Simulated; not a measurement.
# Te2Pt monolayer (1T): modes against uniaxial strain along the armchair direction, normal to a, with the width clamped

Aim: how do the optical modes of Te2Pt monolayer (1T) shift and split under this strain?

Method: DFT LDA, scalar-relativistic, plane waves, PAW; PAW set soft_1.

## (1) Set-up

The cell holds 3 atoms: 1 Pt and 2 Te. Its edges and angles: a = 3.880 Å, b = 3.880 Å, c = 30.424 Å, α = 90.0°, β = 90.0°, γ = 120.0°. Vacuum lies along c. The height across the vacuum is the one that the program set for its solve, not the one typed.

## (2) A rough relaxation first

The start is far from rest, so a relaxation with loose tolerances brings it close first. The program lengthens the typed cell of 20.0 Å along the normal to 30.4 Å, as its cut-off of the electrostatics needs, and moves no atom.

input.yaml

```yaml
crystal:
  lattice:
    - [3.88, 0.0, 0.0]
    - [-1.94, 3.36018, 0.0]
    - [0.0, 0.0, 20.0]
  atoms:
    - { symbol: Pt, position: [0.0, 0.0, 0.5] }
    - { symbol: Te, position: [0.333333, 0.666667, 0.5828] }
    - { symbol: Te, position: [0.666667, 0.333333, 0.4172] }
  periodic: [true, true, false]
kpoints:
  mp_grid: { grid: [6, 6, 1] }
hamiltonian:
  xc: lda
  pseudopotentials: { kind: paw, paw: { folder: soft_1 }, xc_functional: pbe }
scf:
  occupations: { method: gaussian, width: 0.1 }
output:
  forces: true
  stress: true
  eigenvalues: true
relax:
  adjacent_minimum: "off"
  f_tol: 0.05
  max_steps: 80
  cell: { stress_2d_tol: 0.02 }
```

The run is started by

```bash
dft run input.yaml --threads 4 --pin off --max-ram 16384MiB --backend cpu --events-out ev --progress --plain --runs-dir out
```

Numbers of over 12 decimals in the logs are rounded to 6 here.

The program printed:

```text
[...]
F+E_penalty+E_count = -25901.65479694 eV   max|allowed force component| = 3.452e-3 eV/Å   (the final SCF, on the basis selected at the relaxed cell)
  cell:  # Å, volume = 409.1175 Å³
    - [3.940493, 0.0, 0]
    - [-1.970246, 3.412567, 0]
    - [0, 0, 30.424]
  atoms:
    - { symbol: Pt, position: [0, 0, 0.328688] }
    - { symbol: Te, position: [0.333333, 0.666667, 0.373766] }
    - { symbol: Te, position: [0.666667, 0.333333, 0.283610] }
[key lines of the parts left out:]
SCF converged after 8 iterations
Free energy (F): -25901.654797 eV
Fermi energy:    -4.461519 eV
P = ½ c Tr σ = 0.0072 N/m
```

Elapsed: 9.1 s, on 4 threads of Arm Neoverse V2, shared host; peak memory 0.67 GiB.

The steps of the relaxation:

| step | energy less that of the first step (eV) | largest force component (eV/Å) | volume (Å³) |
| --- | --- | --- | --- |
| 1 | 0.0000 | 2.1968 | 396.65 |
| 2 | -0.5937 | 0.4905 | 392.73 |
| 3 | -0.6405 | 0.2467 | 408.54 |
| 4 | -0.6455 | 0.0032 | 409.12 |
| 5* | -0.6464 | 0.0035 | 409.12 |

Relaxation steps marked * repeat the geometry before them on a plane-wave basis chosen anew for their cell, so energy and pressure can jump there.

The run keeps the 12 symmetry operations that it works with, so distortions that break them were not tested.

| cell as run | before | after | change |
| --- | --- | --- | --- |
| a (Å) | 3.880 | 3.940 | +1.6 % |
| b (Å) | 3.880 | 3.940 | +1.6 % |

The atoms that moved most (Å, along periodic axes as changes of fractional coordinates times the final cell, across vacuum about the mean position):

| atom | dx | dy | dz | length |
| --- | --- | --- | --- | --- |
| Te3 | 0.000 | 0.000 | 0.285 | 0.285 |
| Te2 | 0.000 | 0.000 | -0.285 | 0.285 |

Final coordinates:

```xyz
3
Lattice="3.9405 0.0000 0.0000 -1.9702 3.4126 0.0000 0.0000 0.0000 30.4240" Properties=species:S:1:pos:R:3
Pt    0.0000    0.0000   10.0000
Te    0.0000    2.2750   11.3715
Te    1.9702    1.1375    8.6285
```

This step gave:

- gap on the k-mesh: 0.9690 eV
- area per atom: 4.482 Å²

The relaxation ends with a largest force component of 0.0035 eV/Å.

## (3) Bringing the structure to rest

The cell and atoms are relaxed, since residual forces and stress would shift the frequencies.

input.yaml, the sections that differ from step 2:

```yaml
crystal:
  lattice:
    - [3.9404927629, 0.0, 0.0]
    - [-1.9702463815, 3.4125668361, 0.0]
    - [0.0, 0.0, 30.424]
  atoms:
    - { symbol: Pt, position: [0.0, 0.0, 0.328687878] }
    - { symbol: Te, position: [0.3333333333, 0.6666666667, 0.3737659703] }
    - { symbol: Te, position: [0.6666666667, 0.3333333333, 0.2836097857] }
  periodic: [true, true, false]
kpoints:
  mp_grid: { grid: [9, 9, 1] }
scf:
  occupations: { method: gaussian, width: 0.02 }
relax:
  adjacent_minimum: "off"
  f_tol: 0.005
  max_steps: 80
  cell: { stress_2d_tol: 0.02 }
# hamiltonian, output: as in step 2
```

The program printed:

```text
[...]
Crystal: 3 atoms, lattice volume = 409.117 Å³
Basis set: ecut = 420 eV, 8093 PW (Γ)
Bands: 30, of which v1, the nominal top of the filled ones, is band 25 counted from 1 (24 counted from 0)
Symmetry: 12 space group operations
[...]
k-points: 12 of 81
[...]
° read free of the cell's end (the report's vacuum.weakly_bound_levels)
--- Relaxed structure (4 steps of the walk, 3 accepted, 1 SCFs on fresh bases) ---
[...]
cell:  # Å, volume = 408.4961 Å³
    - [3.937499, 2.8845710035792617e-11, 0]
    - [-1.968750, 3.409974, 0]
    - [0, 0, 30.424]
  atoms:
    - { symbol: Pt, position: [0, 0, 0.328687878] }
    - { symbol: Te, position: [0.333333, 0.666667, 0.373843] }
    - { symbol: Te, position: [0.666667, 0.333333, 0.283532] }
[key lines of the parts left out:]
SCF converged after 8 iterations
Free energy (F): -25901.665671 eV
Fermi energy:    -4.566710 eV
P = ½ c Tr σ = -0.0013 N/m
```

It took 15 s on 4 threads; peak memory 0.73 GiB; 54 s of CPU time.

Little changed from the start: no atom moved by 0.005 Å and no cell edge by 0.1 %.

This step gave:

- gap on the k-mesh: 0.6871 eV
- area per atom: 4.476 Å²

## (4) Tight relaxation

Phonons need small forces and stress, so the relaxation is finished with tight tolerances on 9×9×1 k points.

input.yaml

```yaml
crystal:
  lattice:
    - [3.9374991884, 0.0, 0.0]
    - [-1.9687495942, 3.4099743245, 0.0]
    - [0.0, 0.0, 30.424]
  atoms:
    - { symbol: Pt, position: [0.0, 0.0, 0.328687878] }
    - { symbol: Te, position: [0.3333333333, 0.6666666667, 0.3738433235] }
    - { symbol: Te, position: [0.6666666667, 0.3333333333, 0.2835324325] }
  periodic: [true, true, false]
kpoints:
  mp_grid: { grid: [9, 9, 1] }
hamiltonian:
  xc: lda
  pseudopotentials: { kind: paw, paw: { folder: soft_1 }, xc_functional: pbe }
scf:
  occupations: { method: fixed }
output:
  forces: true
  stress: true
  eigenvalues: true
  write_density: true
  write_potential: true
  elf: true
  volumetric_format: npy
relax:
  adjacent_minimum: "off"
  f_tol: 0.001
  max_steps: 60
  cell: { stress_2d_tol: 0.002 }
```

The program printed:

```text
[...]
Crystal: 3 atoms, lattice volume = 408.496 Å³
Basis set: ecut = 420 eV, 8093 PW (Γ)
Bands: 30, of which v1, the nominal top of the filled ones, is band 25 counted from 1 (24 counted from 0)
Symmetry: 12 space group operations
[...]
k-points: 12 of 81
[...]
° read free of the cell's end (the report's vacuum.weakly_bound_levels)
--- Relaxed structure (1 steps of the walk, 1 accepted, 1 SCFs on fresh bases) ---
[...]
cell:  # Å, volume = 408.4961 Å³
    - [3.937499, 0.0, 0.0]
    - [-1.968750, 3.409974, 0.0]
    - [0.0, 0.0, 30.424]
  atoms:
    - { symbol: Pt, position: [0.0, 0.0, 0.328687878] }
    - { symbol: Te, position: [0.333333, 0.666667, 0.373843] }
    - { symbol: Te, position: [0.666667, 0.333333, 0.2835324325] }
[key lines of the parts left out:]
SCF converged after 8 iterations
Free energy (F): -25901.665671 eV
Fermi energy:    -4.909930 eV
P = ½ c Tr σ = -0.0013 N/m
```

Wall time 7.8 s (4 threads); peak memory 0.71 GiB; 29 s of CPU time.

Little changed from the start: no atom moved by 0.005 Å and no cell edge by 0.1 %.

Electrostatic potential energy in the ac plane at fractional y = 0.000, with atoms of Pt within 0.2 Å of it. With pseudopotentials it is smooth inside the atoms' cores, unlike the true potential.

Ten even steps from '_' (-12 eV) to '@' (0 eV), each cell a mean:
```
@@@@@@@@@@@@@@@@@@@@@@@@@@@@
@@@@@@@@@@@@@@@@@@@@@@@@@@@@
@@@@@@@@@@@@@@@@@@@@@@@@@@@@
@@@@@@@@@@@@@@@@@@@@@@@@@@@@
@@@@@@@@@@@@@@@@@@@@@@@@@@@@
@@@@@@@@@@@@@@@@@@@@@@@@@@@@
@@@@@@@@@@@@@@@@@@@@@@@@@@@@
@@@@@@@@@@@@@@@@@@@@@@@@@@@@
@@@@@@@@@@@@@@@@@@@@@@@@@@@@
@@@@@@@@@@@@@@@@@@@@@@@@@@@@
@@@@@@@@@@@@@@@@@@@@@@@@@@@@
@@@@@@@@@@@@@@@@@@@@@@@@@@@@
@@@@@@@@@@@@@@@@@@@@@@@@@@@@
@@@@@@@@@@@@@@@@@@@@@@@@@@@@
%%%%%%%%##++==--==**##%%%%%%
____..::==++======++--....__
______..==++====++++--..____
%%%%%%##**++----==++##%%%%%%
@@@@@@@@@@@@@@@@@@@@@@@@@@@@
@@@@@@@@@@@@@@@@@@@@@@@@@@@@
@@@@@@@@@@@@@@@@@@@@@@@@@@@@
@@@@@@@@@@@@@@@@@@@@@@@@@@@@
@@@@@@@@@@@@@@@@@@@@@@@@@@@@
@@@@@@@@@@@@@@@@@@@@@@@@@@@@
```
Columns run along a (3.9 Å; values clipped at the 3rd and 97th percentile), rows up along c (30.4 Å). Atoms in or near the plane, at fractional coordinates: Pt at (0.00, 0.33).

Valence density in the ac plane at fractional y = 0.000, with atoms of Pt within 0.2 Å of it. It is the smooth field of the valence electrons, not physical close to the nuclei.

Ten steps, logarithmic in the rise over the least value, from '_' (0.00 × 1e0 e/Å³) to '@' (5.69 × 1e0 e/Å³), each cell a mean:
```
____________________________
____________________________
____________________________
____________________________
____________________________
____________________________
____________________________
____________________________
____________________________
____________________________
____________________________
____________________________
____________________________
____________________________
......::::--------::::::....
@@@@##++==----------==**%%@@
@@@@%%++==----------==**%%@@
::::::::::----------::::::::
____________________________
____________________________
____________________________
____________________________
____________________________
____________________________
```
Columns run along a (3.9 Å), rows up along c (30.4 Å). Atoms in or near the plane, at fractional coordinates: Pt at (0.00, 0.33).

ELF in the ac plane at fractional y = 0.000, with atoms of Pt within 0.2 Å of it. It is the smooth field of the valence electrons, not physical close to the nuclei.

Values, 24 rows by 14 columns, each cell a mean:
```
0.00 0.00 0.00 0.00 0.00 0.00 0.00 0.00 0.00 0.00 0.00 0.00 0.00 0.00
0.00 0.00 0.00 0.00 0.00 0.00 0.00 0.00 0.00 0.00 0.00 0.00 0.00 0.00
0.00 0.00 0.00 0.00 0.00 0.00 0.00 0.00 0.00 0.00 0.00 0.00 0.00 0.00
0.00 0.00 0.00 0.00 0.00 0.00 0.00 0.00 0.00 0.00 0.00 0.00 0.00 0.00
0.00 0.00 0.00 0.00 0.00 0.00 0.00 0.00 0.00 0.00 0.00 0.00 0.00 0.00
0.00 0.00 0.00 0.00 0.00 0.00 0.00 0.00 0.00 0.00 0.00 0.00 0.00 0.00
0.00 0.00 0.00 0.00 0.00 0.00 0.00 0.00 0.00 0.00 0.00 0.00 0.00 0.00
0.00 0.00 0.00 0.00 0.00 0.00 0.00 0.00 0.00 0.00 0.00 0.00 0.00 0.00
0.00 0.00 0.00 0.00 0.00 0.00 0.00 0.00 0.00 0.00 0.00 0.00 0.00 0.00
0.00 0.00 0.00 0.00 0.00 0.00 0.00 0.00 0.00 0.00 0.00 0.00 0.00 0.00
0.00 0.00 0.00 0.00 0.00 0.00 0.00 0.00 0.00 0.00 0.00 0.00 0.00 0.00
0.00 0.00 0.00 0.00 0.00 0.00 0.00 0.00 0.00 0.00 0.00 0.00 0.00 0.00
0.00 0.00 0.00 0.00 0.01 0.02 0.02 0.03 0.02 0.01 0.01 0.00 0.00 0.00
0.01 0.01 0.02 0.06 0.15 0.28 0.36 0.39 0.34 0.23 0.12 0.05 0.02 0.01
0.12 0.13 0.17 0.28 0.45 0.57 0.61 0.62 0.61 0.54 0.40 0.24 0.15 0.13
0.51 0.47 0.40 0.36 0.38 0.41 0.38 0.37 0.39 0.41 0.37 0.36 0.42 0.48
0.53 0.49 0.41 0.36 0.37 0.39 0.36 0.34 0.37 0.39 0.36 0.37 0.44 0.50
0.14 0.15 0.19 0.30 0.46 0.57 0.60 0.61 0.60 0.54 0.41 0.26 0.16 0.14
0.01 0.01 0.03 0.07 0.17 0.31 0.39 0.42 0.38 0.26 0.14 0.05 0.02 0.01
0.00 0.00 0.00 0.00 0.01 0.02 0.03 0.03 0.03 0.02 0.01 0.00 0.00 0.00
0.00 0.00 0.00 0.00 0.00 0.00 0.00 0.00 0.00 0.00 0.00 0.00 0.00 0.00
0.00 0.00 0.00 0.00 0.00 0.00 0.00 0.00 0.00 0.00 0.00 0.00 0.00 0.00
0.00 0.00 0.00 0.00 0.00 0.00 0.00 0.00 0.00 0.00 0.00 0.00 0.00 0.00
0.00 0.00 0.00 0.00 0.00 0.00 0.00 0.00 0.00 0.00 0.00 0.00 0.00 0.00
```
Columns run along a (3.9 Å), rows up along c (30.4 Å). Atoms in or near the plane, at fractional coordinates: Pt at (0.00, 0.33).

The largest force component left is 0.052 meV/Å, within the tolerances set.

## (5) Zone-centre response at rest

Phonons follow from the second derivative of the energy, found here by linear response.

The modes at rest are the reference of the series.

Edit input.yaml of step 4 so:

```diff
@@ -18,13 +18,4 @@
 output:
-  forces: true
-  stress: true
   eigenvalues: true
-  write_density: true
-  write_potential: true
-  elf: true
-  volumetric_format: npy
-relax:
-  adjacent_minimum: "off"
-  f_tol: 0.001
-  max_steps: 60
-  cell: { stress_2d_tol: 0.002 }
+phonons:
+  method: dfpt
```

The program printed:

```text
Warning: crystal.symmetry: narrowed to the stabiliser of the run's FFT grids — unitary ops 12 → 6. A phonons.method: dfpt run fills in the rows of the dynamical matrix that it does not solve by its symmetry operations, which is exact only for operations that map its FFT grids onto themselves: filled in by any other, the frequencies could depend on the order in which like atoms are typed, or, by more than the grids' own error, on where the crystal sits among the grids' points. Excluded: 6 operations. The run can therefore solve more perturbations, solve them on more k-points, or both, and cost more. [rest of the remark cut]
[...]
Crystal: 3 atoms, lattice volume = 408.496 Å³
Basis set: ecut = 420 eV, 8093 PW (Γ), exchange–correlation on 54×54×432 points (8 copies of the dense FFT grid, shifted against one another)
Bands: 30, of which v1, the nominal top of the filled ones, is band 25 counted from 1 (24 counted from 0)
Symmetry: 12 space group operations
k-points: 25 of 81 (irreducible under 2 space group operations, time reversal used)
[...]
SCF iter   1: F=—  HF=-25902.248946 eV  |F-HF|=—  |Δ(HF+E_count)|=         —  Δρ=2.56e-2  dr2=2.47e0  ethr=3.10e-3  ⟨swp⟩=7.2  Hψ=3565  notcnv=0  defer=72
[...]
SCF iter  10: F=-25901.665661 eV  HF=-25901.665661 eV  |F-HF|=1.96e-10  |Δ(HF+E_count)|=   1.71e-9  Δρ=5.74e-8  dr2=1.79e-11  ethr=1.00e-12  ⟨swp⟩=31.0  Hψ=8533  notcnv=0
SCF 1 converged in 10 iterations: F = -25901.665661 eV  dr2 = 1.79e-11
[...]
DFPT response loops at Γ: preconditioner auto → none (the input reference at scf.mixing.eps_inf says where Resta's filter doesn't serve); β = 0.50; Broyden in place of MSR1
SCF converged after 10 iterations
Free energy (F): -25901.665661 eV
[...]
Internal energy: -25901.665661 eV  (E = F + TS)
E sigma→0 (E₀):  -25901.665661 eV
Fermi energy:    -4.909941 eV
[...]
--- Band table (eV; the first three rows and the last of 25) ---
  k-point 0: bands = [... 21 lower, -6.9525, -5.7233, -4.9099, -4.9099, -2.4267, -2.4267, -1.0594 (-1.0595°), -0.9148, ... 1 higher]
  k-point 1: bands = [... 21 lower, -7.1982, -5.5208, -5.3439, -5.0346, -3.3484, -2.6366, -0.6936 (-0.6941°), -0.4878, ... 1 higher]
  k-point 2: bands = [... 21 lower, -7.7198, -6.0782, -5.5129, -5.3183, -4.2120, -2.8388, -0.7881 (-0.7881°), -0.0990, ... 1 higher]
  k-point 24: bands = [... 21 lower, -8.0177, -7.1361, -6.8871, -5.7118, -4.2229, -3.2660, -0.2931, 0.2390, ... 1 higher]
  ° read free of the cell's end (the report's vacuum.weakly_bound_levels)
--- Phonons (Γ-DFPT): 6 representative perturbations + reference, on 25 of 81 k-points (Σ response iterations 26) ---
  ASR residual: 9.275e-5 → 0.000e0 eV/Å²; symmetrization residual: 1.467e-4 eV/Å²
  The last average, over the group as it would stand without the narrowing to the FFT grids, took up to 7.892e-6 eV/Å² of the zone centre's force constants
  ASR residual per site (eV/Å²): 9.28e-5 1.15e-6 1.16e-5
  Γ frequencies (cm⁻¹): 0.00 0.00 0.00 134.21 134.21 159.33 185.52 185.52 185.61
  non-analytic LO–TO correction: not included (Born effective charges unavailable; polar crystals: no LO–TO splitting at Γ)
```

Run time: 67 s. Hardware: 4 threads; peak memory 1.4 GiB; 4.2 min of CPU time.

Numbers from this step:

* sum-rule residual before enforcement: 9.28e-5 eV/Å²
* point group: -3m
* highest optical mode at the zone centre (no LO-TO term): 185.6 cm⁻¹
* lowest optical zone-centre mode: 134.2 cm⁻¹

Without the LO-TO term. Patterns of degenerate modes are one choice out of their space. The modes at Γ (shares of kinetic energy by element, %):

| mode | frequency (cm⁻¹) | symmetry | Pt % | Te % |
| --- | --- | --- | --- | --- |
| 1 | 0.0 | acoustic | 43 | 57 |
| 2 | 0.0 | acoustic | 43 | 57 |
| 3 | 0.0 | acoustic | 43 | 57 |
| 4 | 134.2 | Eg | 0 | 100 |
| 5 | 134.2 | Eg | 0 | 100 |
| 6 | 159.3 | A1g | 0 | 100 |
| 7 | 185.5 | Eu | 57 | 43 |
| 8 | 185.5 | Eu | 57 | 43 |
| 9 | 185.6 | A2u | 57 | 43 |

Displacements in mode 4 (134.2 cm⁻¹), the largest set to 1:
```
Pt1  0.00  0.00  0.00
Te2  1.00  0.00  0.00
Te3 -1.00  0.00  0.00
```

Displacements in mode 9 (185.6 cm⁻¹), the largest set to 1:
```
Pt1  0.00  0.00  1.00
Te2  0.00  0.00 -0.76
Te3  0.00  0.00 -0.76
```

Before it was imposed, the acoustic sum rule was missed by 9.3e-5 eV/Å². Small misses are needed for a sound result but don't prove that mesh and cutoff are converged. The lowest optical mode is real, 134 cm⁻¹.

## (6) Relaxation of a member: uniaxial strain of +5 % along the armchair direction, normal to a, with the width clamped

The cell takes a uniaxial strain of +5 % along the armchair direction, normal to a, with the width clamped. The cell is held, and the atoms relax in it.

input.yaml, the sections that differ from step 5:

```yaml
crystal:
  lattice:
    - [3.9374991884, 0.0, 0.0]
    - [-1.9687495942, 3.5804730406, 0.0]
    - [0.0, 0.0, 30.424]
  atoms:
    - { symbol: Pt, position: [0.0, 0.0, 0.328687878] }
    - { symbol: Te, position: [0.329752589, 0.6595051779, 0.3724929681] }
    - { symbol: Te, position: [0.670247411, 0.3404948221, 0.2848827879] }
  periodic: [true, true, false]
scf:
  occupations: { method: gaussian, width: 0.02 }
output:
  forces: true
  stress: true
  eigenvalues: true
relax:
  adjacent_minimum: "off"
  f_tol: 0.001
  max_steps: 60
# kpoints, hamiltonian: as in step 5
# phonons: removed
```

The program printed:

```text
[...]
--- Relaxed structure (5 steps of the walk, 4 accepted, 0 SCFs on fresh bases) ---
  F+E_penalty+E_count = -25901.59368474 eV   max|allowed force component| = 2.555e-6 eV/Å
  cell:  # Å, volume = 428.9209 Å³
    - [3.9374991884, 0.0, 0.0]
    - [-1.9687495942, 3.5804730406, 0.0]
    - [0.0, 0.0, 30.424]
  atoms:
    - { symbol: Pt, position: [0.0, 0.0, 0.328687878] }
    - { symbol: Te, position: [0.329085, 0.658169, 0.372172] }
    - { symbol: Te, position: [0.670915, 0.341831, 0.285204] }
[key lines of the parts left out:]
SCF converged after 4 iterations
Free energy (F): -25901.593685 eV
Fermi energy:    -4.636933 eV
P = ½ c Tr σ = -2.1255 N/m
```

Wall time 30 s (4 threads); peak memory 0.79 GiB; 1.9 min of CPU time.

Step by step:

| step | energy less that of the first step (eV) | largest force component (eV/Å) |
| --- | --- | --- |
| 1 | 0.0000 | 0.1089 |
| 2 | 0.0149 | 0.4266 |
| 3 | -0.0012 | 0.0053 |
| 4 | -0.0012 | 0.0027 |
| 5 | -0.0012 | 0.0000 |

Relaxation step 2 was tried and not accepted.

Forces are held to the 4 operations that the run works with; a distortion that breaks them can't arise in this run.

The atoms that moved most (Å):

| atom | dx | dy | dz | length |
| --- | --- | --- | --- | --- |
| Te3 | 0.000 | 0.005 | 0.010 | 0.011 |
| Te2 | 0.000 | -0.005 | -0.010 | 0.011 |

Final coordinates:

```cif
data_structure
_symmetry_space_group_name_H-M 'P 1'
_symmetry_Int_Tables_number 1
_cell_length_a 3.9375
_cell_length_b 4.0860
_cell_length_c 30.4240
_cell_angle_alpha 90.000
_cell_angle_beta 90.000
_cell_angle_gamma 118.805
_cell_volume 428.92
loop_
_atom_site_label
_atom_site_type_symbol
_atom_site_fract_x
_atom_site_fract_y
_atom_site_fract_z
_atom_site_occupancy
Pt1 Pt 0.00000 0.00000 0.32869 1
Te2 Te 0.32908 0.65817 0.37217 1
Te3 Te 0.67092 0.34183 0.28520 1
```

This step gave:

```yaml
gap_on_the_k_mesh: 0.6065 eV
area_per_atom: 4.699 Å²
```

The largest force component left is 0.0026 meV/Å.

(Part 1 of 2 ends here.)

[Logs are printed without paths, hosts, clocks, repeated set-up lines and the standing remarks that a program may print on its own settings, such as how far it seeks lower states.]

[Hosts, paths, dates, database ids (printed as entryN), source tags and the programs' standing remarks are cut or masked in the printed files.]
